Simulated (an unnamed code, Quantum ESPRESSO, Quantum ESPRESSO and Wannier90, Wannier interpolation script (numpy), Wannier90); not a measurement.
## Spin Hall response of 1T OsCl2 monolayer

Wanted: a Wannier model of 1T OsCl2 monolayer with spin–orbit coupling and its spin Hall conductivity.

Main program and level: Quantum ESPRESSO and Wannier90; PBE, plane waves, spinors with spin–orbit coupling; Wannier interpolation.

**1. Starting point**

The cell holds 3 atoms: 1 Os and 2 Cl. Its edges and angles: a = 3.375 Å, b = 3.375 Å, c = 15.840 Å, α = 90.0°, β = 90.0°, γ = 120.0°. own sheet built from covalent radii, 13 A of vacuum; start for a relaxation. Vacuum lies along c.

 

**2. Coarse relaxation**

The built sheet is only a guess, so atoms and in-plane cell are relaxed first, cheaply: no spin–orbit coupling and a coarse mesh. The height of the cell is held.

File input.yaml:

```yaml
crystal:
  lattice:
    - [3.37512, 0.0, 0.0]
    - [-1.68756, 2.92294, 0.0]
    - [0.0, 0.0, 15.84]
  atoms:
    - { symbol: Os, position: [0.0, 0.0, 0.5], spin: 2.0 }
    - { symbol: Cl, position: [0.33333333, 0.66666667, 0.58961115] }
    - { symbol: Cl, position: [0.66666667, 0.33333333, 0.41038885] }
magnetization:
  spin_polarized: true
kpoints:
  mp_grid: { grid: [6, 6, 1] }
scf:
  occupations: { method: fermi_dirac, width: 0.05 }
  max_iter: 100
hamiltonian:
  xc: pbe
relax:
  adjacent_minimum: "off"
  f_tol: 0.05
  max_steps: 40
  cell: { fix: [c, alpha, beta] }
```

Command:

```
$ dft run input.yaml --threads 4 --pin off --max-ram 10240MiB --backend cpu --events-out ev --progress --plain --runs-dir out
```

Numbers of over 12 decimals in the logs are rounded to 6 here.

Output:

```text
Engine: dft, aarch64-unknown-linux-gnu
Pseudopotentials: kind: paw
Pseudopotential: Os, paw, valence charge 16, recommended cutoff 420 eV (normal), Os.paw
Pseudopotential: Cl, paw, valence charge 7, recommended cutoff 420 eV (normal), Cl.paw
Functional definition: PBE
  parameter kappa = 0.804
  parameter beta = 0.066725
[...]
F+E_penalty+E_count = -13542.98722087 eV   max|allowed force component| = 4.975e-3 eV/Å   (the final SCF, on the basis selected at the relaxed cell)
  cell:  # Å, volume = 182.9127 Å³
    - [3.651564, 0.0, 0]
    - [-1.825782, 3.162348, 0]
    - [0, 0, 15.84]
  atoms:
    - { symbol: Os, position: [0, 0, 0.5] }
    - { symbol: Cl, position: [0.333333, 0.666667, 0.573525] }
    - { symbol: Cl, position: [0.666667, 0.333333, 0.426475] }
[key lines of the parts left out:]
SCF converged after 11 iterations
Magnetization: 0.0000 μB (15.0000 up, 15.0000 down)
Free energy (F): -13542.987221 eV
Fermi energy:    0.918929 eV
P = ⅓ Tr σ = 0.0166 GPa (0.166 kbar)
```

Elapsed: 6.7 s, on 4 threads of Arm Neoverse V1, shared host; peak memory 0.45 GiB.

Step by step:

```
step  energy less that of the first step (eV)  largest force component (eV/Å)  pressure (GPa)  volume (Å³)
   1                                   0.0000                          0.7627            1.52       156.27
   2                                  -0.4249                          0.4540            0.55       171.79
   3                                  -0.4968                          0.3926            0.11       187.07
   4                                  -0.5209                          0.0558           -0.08       182.72
   5                                  -0.5212                          0.0054           -0.02       182.91
  6*                                  -0.5244                          0.0050            0.02       182.91
```

Relaxation steps marked * repeat the geometry before them on a plane-wave basis chosen anew for their cell, so energy and pressure can jump there.

The run keeps the 12 symmetry operations that it works with, so distortions that break them were not tested.

```
cell as run  before  after  change
      a (Å)   3.375  3.652  +8.2 %
      b (Å)   3.375  3.652  +8.2 %
```

The atoms that moved most (Å, along periodic axes as changes of fractional coordinates times the final cell, across vacuum about the mean position):

```csv
atom,dx,dy,dz,length
Cl3,0.000,0.000,0.255,0.255
Cl2,0.000,0.000,-0.255,0.255
```

Final coordinates:

```xyz
3
Lattice="3.6516 0.0000 0.0000 -1.8258 3.1623 0.0000 0.0000 0.0000 15.8400" Properties=species:S:1:pos:R:3
Os    0.0000    0.0000    7.9200
Cl    0.0000    2.1082    9.0846
Cl    1.8258    1.0541    6.7554
```

**3. Relaxation**

A finer mesh and a tighter force limit carry the relaxation on; a new start also renews the basis for the changed cell.

input.yaml, the sections that differ from step 2:

```yaml
crystal:
  lattice:
    - [3.6515644682, 0.0, 0.0]
    - [-1.8257822341, 3.162347593, 0.0]
    - [0.0, 0.0, 15.84]
  atoms:
    - { symbol: Os, position: [0.0, 0.0, 0.5], spin: 2.0 }
    - { symbol: Cl, position: [0.3333333333, 0.6666666667, 0.5735253881] }
    - { symbol: Cl, position: [0.6666666667, 0.3333333333, 0.4264746119] }
kpoints:
  mp_grid: { grid: [8, 8, 1] }
relax:
  adjacent_minimum: "off"
  f_tol: 0.01
  max_steps: 60
  cell: { fix: [c, alpha, beta] }
# magnetization, scf, hamiltonian: as in step 2
```

Output:

```text
[...]
Crystal: 3 atoms, lattice volume = 182.913 Å³
Basis set: ecut = 420 eV, 3497 PW (Γ), exchange–correlation on 50×50×216 points (8 copies of the dense FFT grid, shifted against one another)
Bands: 20, of which v1, the nominal top of the filled ones, is band 15 counted from 1 (14 counted from 0)
Symmetry: 12 space group operations
[...]
P = ⅓ Tr σ = 0.0155 GPa (0.155 kbar)
--- Relaxed structure (1 steps of the walk, 1 accepted, 1 SCFs on fresh bases) ---
[...]
cell:  # Å, volume = 182.9127 Å³
    - [3.651564, 0.0, 0.0]
    - [-1.825782, 3.162348, 0.0]
    - [0.0, 0.0, 15.84]
  atoms:
    - { symbol: Os, position: [0.0, 0.0, 0.5] }
    - { symbol: Cl, position: [0.333333, 0.666667, 0.5735253881] }
    - { symbol: Cl, position: [0.666667, 0.333333, 0.4264746119] }
[key lines of the parts left out:]
SCF converged after 5 iterations
Magnetization: 0.0000 μB (15.0000 up, 15.0000 down)
Free energy (F): -13542.987364 eV
Fermi energy:    0.879542 eV
```

Wall time 3 s (4 threads); peak memory 0.47 GiB.

Little changed from the start: no atom moved by 0.005 Å and no cell edge by 0.1 %.

The relaxations use PAW potentials, the runs below norm-conserving ones.

**4. SCF on spinors**

Without spin–orbit coupling the anomalous Hall conductivity of a collinear magnet vanishes, so the run uses two-component states. It also sets the energy scale for the windows of the Wannier step. With the coupling on, the direction of the moments lowers the symmetry and decides which components may be finite.

Starting order: parallel moments, majority spin along (0.00, 0.00, 1.00).

File scf.in:

```
&control
  calculation = 'scf', prefix = 'w', outdir = './tmp', pseudo_dir = './pseudo'
/
&system
  ibrav = 0, nat = 3, ntyp = 2
  ecutwfc = 63
  occupations = 'smearing', smearing = 'fd', degauss = 0.003675
  nbnd = 39
  noncolin = .true., lspinorb = .true.
  starting_magnetization(1) = 0.188, angle1(1) = 0.0000, angle2(1) = 0.0000
/
&electrons
  conv_thr = 1e-09, mixing_beta = 0.2, mixing_mode = 'local-TF', electron_maxstep = 100
/
CELL_PARAMETERS angstrom
 3.65156447 0.00000000 0.00000000
 -1.82578223 3.16234759 0.00000000
 0.00000000 0.00000000 15.84000000
ATOMIC_SPECIES
 Os 1.0 Os.upf
 Cl 1.0 Cl.upf
ATOMIC_POSITIONS crystal
 Os 0.00000000 0.00000000 0.50000000
 Cl 0.33333333 0.66666667 0.57352539
 Cl 0.66666667 0.33333333 0.42647461
K_POINTS automatic
 7 7 1 0 0 0
```

Command:

```
$ OMP_NUM_THREADS=1 mpirun -n 4 pw.x -nk 4 -in scf.in > scf.out
```

Output:

```text
[excerpt: banner, timings and solver notes left out]
Program PWSCF v.7.5 starts
     bravais-lattice index     =            0
     lattice parameter (alat)  =       6.9005  a.u.
     unit-cell volume          =    1234.3558 (a.u.)^3
     number of atoms/cell      =            3
     number of atomic types    =            2
     number of electrons       =        30.00
     number of Kohn-Sham states=           39
     kinetic-energy cutoff     =      63.0000  Ry
     charge density cutoff     =     252.0000  Ry
     scf convergence threshold =      1.0E-09
     mixing beta               =       0.2000
     number of iterations used =            8  local-TF  mixing
     Exchange-correlation= PBE
                           (   1   4   3   4   0   0   0)
     Noncollinear calculation with spin-orbit
     celldm(1)=   6.900457  celldm(2)=   0.000000  celldm(3)=   0.000000
     celldm(4)=   0.000000  celldm(5)=   0.000000  celldm(6)=   0.000000
     crystal axes: (cart. coord. in units of alat)
               a(1) = (   1.000000   0.000000   0.000000 )
               a(2) = (  -0.500000   0.866025   0.000000 )
               a(3) = (   0.000000   0.000000   4.337867 )
     reciprocal axes: (cart. coord. in units 2 pi/alat)
               b(1) = (  1.000000  0.577350 -0.000000 )
               b(2) = (  0.000000  1.154701  0.000000 )
               b(3) = (  0.000000 -0.000000  0.230528 )
     PseudoPot. # 1 for Os read from file:
     ./pseudo/Os.upf
     Pseudo is Norm-conserving + core correction, Zval = 16.0
     Generated using ONCVPSP code by D. R. Hamann
     PseudoPot. # 2 for Cl read from file:
     ./pseudo/Cl.upf
     Pseudo is Norm-conserving + core correction, Zval =  7.0
     Generated using ONCVPSP code by D. R. Hamann
     atomic species   valence    mass     pseudopotential
     Os               16.00     1.00000     Os( 1.00)
     Cl                7.00     1.00000     Cl( 1.00)
     12 Sym. Ops., with inversion, found
   Cartesian axes
     site n.     atom                  positions (alat units)
         1        Os     tau(   1) = (   0.0000000   0.0000000   2.1689334  )
         2        Cl     tau(   2) = (  -0.0000000   0.5773503   2.4878767  )
         3        Cl     tau(   3) = (   0.5000000   0.2886751   1.8499900  )
     number of k points=     8  Fermi-Dirac smearing, width (Ry)=  0.0037
                       cart. coord. in units 2pi/alat
        k(    1) = (   0.0000000   0.0000000   0.0000000), wk =   0.0204082
[... cut ...]
    -0.9067  -0.9067  -0.7316  -0.7316   0.2607   0.2608   1.7045   1.7045
     1.9457   1.9458   4.7586   4.7586   5.2223   5.2223   5.5608
          k = 0.1429 0.4124 0.0000 ( 10411 PWs)   bands (ev):
   -85.0145 -85.0144 -53.4626 -53.4625 -41.4300 -41.4298 -41.2726 -41.2725
   -17.1303 -17.1303 -16.7732 -16.7732  -7.3071  -7.3071  -6.6048  -6.6048
    -6.1707  -6.1706  -5.3724  -5.3723  -5.2203  -5.2203  -4.0593  -4.0592
    -0.8974  -0.8974  -0.5324  -0.5323   0.0419   0.0420   1.8910   1.8911
     2.1781   2.1782   5.2251   5.2251   5.9585   5.9587   6.1919
          k = 0.1429 0.5774 0.0000 ( 10440 PWs)   bands (ev):
   -85.0144 -85.0143 -53.4637 -53.4636 -41.4366 -41.4364 -41.2734 -41.2733
   -16.9309 -16.9309 -16.8341 -16.8341  -7.6767  -7.6767  -6.5053  -6.5053
    -5.8030  -5.8030  -5.6310  -5.6310  -5.0265  -5.0265  -4.4594  -4.4594
    -0.9771  -0.9771  -0.5489  -0.5488  -0.0513  -0.0512   2.1324   2.1324
     2.4119   2.4120   5.2251   5.2251   6.0141   6.0141   7.3640
          k = 0.2857 0.4949 0.0000 ( 10403 PWs)   bands (ev):
   -85.0143 -85.0142 -53.4639 -53.4638 -41.4376 -41.4374 -41.2742 -41.2741
   -16.9087 -16.9087 -16.8214 -16.8214  -7.3021  -7.3021  -6.6797  -6.6797
    -6.4530  -6.4530  -5.2452  -5.2452  -5.0983  -5.0983  -4.5824  -4.5824
    -0.8871  -0.8870  -0.4518  -0.4517   0.1204   0.1204   1.9360   1.9361
     2.2324   2.2325   5.6926   5.6927   6.6606   6.6606   7.3830
     the Fermi energy is     0.9792 ev
!    total energy              =    -268.30269115 Ry
     estimated scf accuracy    <          5.9E-10 Ry
     smearing contrib. (-TS)   =      -0.00000004 Ry
     internal energy E=F+TS    =    -268.30269111 Ry
     The total energy is F=E-TS. E is the sum of the following terms:
     one-electron contribution =    -931.29069460 Ry
     hartree contribution      =     466.37634691 Ry
     xc contribution           =     -59.40410966 Ry
     ewald contribution        =     256.01576624 Ry
     total magnetization       =    -0.00     0.00    -0.00 Bohr mag/cell
     absolute magnetization    =     0.00 Bohr mag/cell
     convergence has been achieved in  30 iterations
     XML data file, charge density, pseudopotentials, collected wavefunctions
     Called by init_run:
     Called by electrons:
     Called by c_bands:
     Called by *egterg:
     Called by h_psi:
     General routines
     Parallel routines
=------------------------------------------------------------------------------=
   JOB DONE.
=------------------------------------------------------------------------------=
=------------------------------------------------------------------------------=
   JOB DONE.
=------------------------------------------------------------------------------=
```

This step gave:

| Property | Result |
| --- | --- |
| Fermi energy | 0.9792 eV |
| magnetization | 0, 0, 0 μB |
| absolute magnetization | 0 μB |

The spin moment in the sphere vanishes on all atoms.

The moments are lost.

**5. Reference path**

A path that lies mostly off the mesh serves as the test of the interpolation.

File bands.in:

```
&control
  calculation = 'bands', prefix = 'w', outdir = './tmp', pseudo_dir = './pseudo', verbosity = 'low'
/
&system
  ibrav = 0, nat = 3, ntyp = 2
  ecutwfc = 63
  occupations = 'smearing', smearing = 'fd', degauss = 0.003675
  nbnd = 39
  noncolin = .true., lspinorb = .true.
  starting_magnetization(1) = 0.188, angle1(1) = 0.0000, angle2(1) = 0.0000
/
&electrons
  conv_thr = 1e-09, mixing_beta = 0.2, mixing_mode = 'local-TF', electron_maxstep = 100, diago_full_acc = .true.
/
CELL_PARAMETERS angstrom
 3.65156447 0.00000000 0.00000000
 -1.82578223 3.16234759 0.00000000
 0.00000000 0.00000000 15.84000000
ATOMIC_SPECIES
 Os 1.0 Os.upf
 Cl 1.0 Cl.upf
ATOMIC_POSITIONS crystal
 Os 0.00000000 0.00000000 0.50000000
 Cl 0.33333333 0.66666667 0.57352539
 Cl 0.66666667 0.33333333 0.42647461
K_POINTS crystal_b
4
 0.00000000 0.00000000 0.00000000 10
 0.50000000 -0.00000000 0.00000000 10
 0.33333333 0.33333333 0.00000000 10
 0.00000000 0.00000000 0.00000000 10
```

Command:

```
$ OMP_NUM_THREADS=1 mpirun -n 4 pw.x -nk 4 -in bands.in > bands.out
```

Output:

```text
[excerpt: banner, timings and solver notes left out]
[banner, memory and clock lines left out]
     bravais-lattice index     =            0
     lattice parameter (alat)  =       6.9005  a.u.
     unit-cell volume          =    1234.3558 (a.u.)^3
     number of atoms/cell      =            3
     number of atomic types    =            2
     number of electrons       =        30.00
     number of Kohn-Sham states=           39
     kinetic-energy cutoff     =      63.0000  Ry
     charge density cutoff     =     252.0000  Ry
     Exchange-correlation= PBE
[...]
2.5355   2.5355   3.4206   3.4206   4.4298   4.4299   4.7620
          k = 0.0000 0.0000 0.0000 ( 10401 PWs)   bands (ev):
   -85.0150 -85.0150 -53.4571 -53.4570 -41.3960 -41.3958 -41.2680 -41.2679
   -17.9454 -17.9453 -16.5418 -16.5418  -6.8417  -6.8417  -6.7813  -6.7813
    -6.7116  -6.7116  -4.0891  -4.0891  -3.8991  -3.8991  -3.8503  -3.8503
    -1.4044  -1.4043  -1.2774  -1.2773   0.0405   0.0406   2.3505   2.3506
     2.6244   2.6244   3.3342   3.3342   4.3122   4.3122   4.6138
     XML data file, pseudopotentials, collected wavefunctions
```

Hardware: 4 MPI ranks.

**6. Non-self-consistent run**

This interface needs every point of a uniform mesh, without symmetry, and many empty states for the outer window.

File nscf.in:

```
&control
  calculation = 'nscf', prefix = 'w', outdir = './tmp', pseudo_dir = './pseudo', verbosity = 'low'
/
&system
  ibrav = 0, nat = 3, ntyp = 2
  ecutwfc = 63
  occupations = 'smearing', smearing = 'fd', degauss = 0.003675
  nbnd = 102
  noncolin = .true., lspinorb = .true.
  starting_magnetization(1) = 0.188, angle1(1) = 0.0000, angle2(1) = 0.0000
  nosym = .true., noinv = .true.
/
&electrons
  conv_thr = 1e-09, mixing_beta = 0.2, mixing_mode = 'local-TF', electron_maxstep = 100, diago_full_acc = .true.
/
CELL_PARAMETERS angstrom
 3.65156447 0.00000000 0.00000000
 -1.82578223 3.16234759 0.00000000
 0.00000000 0.00000000 15.84000000
ATOMIC_SPECIES
 Os 1.0 Os.upf
 Cl 1.0 Cl.upf
ATOMIC_POSITIONS crystal
 Os 0.00000000 0.00000000 0.50000000
 Cl 0.33333333 0.66666667 0.57352539
 Cl 0.66666667 0.33333333 0.42647461
K_POINTS crystal
16
 0.0000000000 0.0000000000 0.0000000000 0.06250000
 0.0000000000 0.2500000000 0.0000000000 0.06250000
 0.0000000000 0.5000000000 0.0000000000 0.06250000
 ... (the rest of the uniform mesh)
```

Command:

```
$ OMP_NUM_THREADS=1 mpirun -n 4 pw.x -nk 4 -in nscf.in > nscf.out
```

Output:

```text
[excerpt: banner, timings and solver notes left out]
[banner, memory and clock lines left out]
     bravais-lattice index     =            0
     lattice parameter (alat)  =       6.9005  a.u.
     unit-cell volume          =    1234.3558 (a.u.)^3
     number of atoms/cell      =            3
     number of atomic types    =            2
     number of electrons       =        30.00
     number of Kohn-Sham states=          102
     kinetic-energy cutoff     =      63.0000  Ry
     charge density cutoff     =     252.0000  Ry
[...]
12.3034  12.3034  12.3320  12.3321  12.6838  12.6838  12.7687  12.7687
    13.7920  13.7920  14.0117  14.0118  14.3082  14.3082  14.7591  14.7591
    15.1600  15.1601  15.6059  15.6060  16.0476  16.0476  16.2226  16.2227
    16.5629  16.5630  17.6069  17.6069  18.5551  18.5551  18.7110  18.7110
    19.0674  19.0674  19.5517  19.5517  20.0472  20.0472
     the Fermi energy is     0.9524 ev
     (compare with:     0.9792 eV, computed in scf)
     XML data file, pseudopotentials, collected wavefunctions
```

**7. The interface to Wannier90**

Overlaps between neighbouring points give spreads and the position operator; the spin matrices serve the spin current.

File pw2wan.in:

```
&inputpp
  outdir = './tmp', prefix = 'w', seedname = 'w'
  write_mmn = .true., write_amn = .true., write_spn = .true., spn_formatted = .true.
/
```

Command:

```
$ OMP_NUM_THREADS=1 mpirun -n 4 pw2wannier90.x -in pw2wan.in > pw2wannier90.out
```

Output:

```text
[excerpt: banner, timings and solver notes left out]
[banner, memory and clock lines left out]
     Reading nscf_save data
     ./tmp/w.save/
     IMPORTANT: XC functional enforced from input :
     Exchange-correlation= PBE
                           (   1   4   3   4   0   0   0)
     Any further DFT definition will be discarded
     Please, verify this is what you really want
     Reading collected, re-writing distributed wavefunctions
      Spin CASE ( non-collinear )
  Wannier mode is: standalone
  -----------------
  *** Reading nnkp
  -----------------
[...]
0.000000    0.000000    2.168933  2  1  1    1.000000
[... cut ...]
  *** Compute  A projections
  Number of local k points =       16
  AMN calculated
  ---------------
  *** Compute  M
  ---------------
  Number of local k points =       16
  MMN calculated
  ------------------
  *** Compute  Spin
  ------------------
  Number of local k points =       16
  SPIN calculated
  *** Orbital terms are not computed
  *** SHC terms are not computed
  ----------------
  *** Write bands
  ----------------
  *** Plot info is not printed
  *** Parity info is not printed
  ------------
  *** Stop pp
  ------------
     Internal routines:
     Internal routines:
```

[end of part 1 of 3]

[Logs and program files are shortened in this print: banners, set-up blocks, solver, clock and traceback lines can be left out without a mark of their own.]

[Logs are printed without paths, hosts, clocks, repeated set-up lines and the standing remarks that a program may print on its own settings, such as how far it seeks lower states.]

[Hosts, paths, dates, database ids (printed as entryN), source tags and the programs' standing remarks are cut or masked in the printed files.]

[Where a cell is said to come from a database of computed structures, the database is the Materials Project.]

[Lattice constants of own cells that a recipe calls measured were typed without a cited source.]
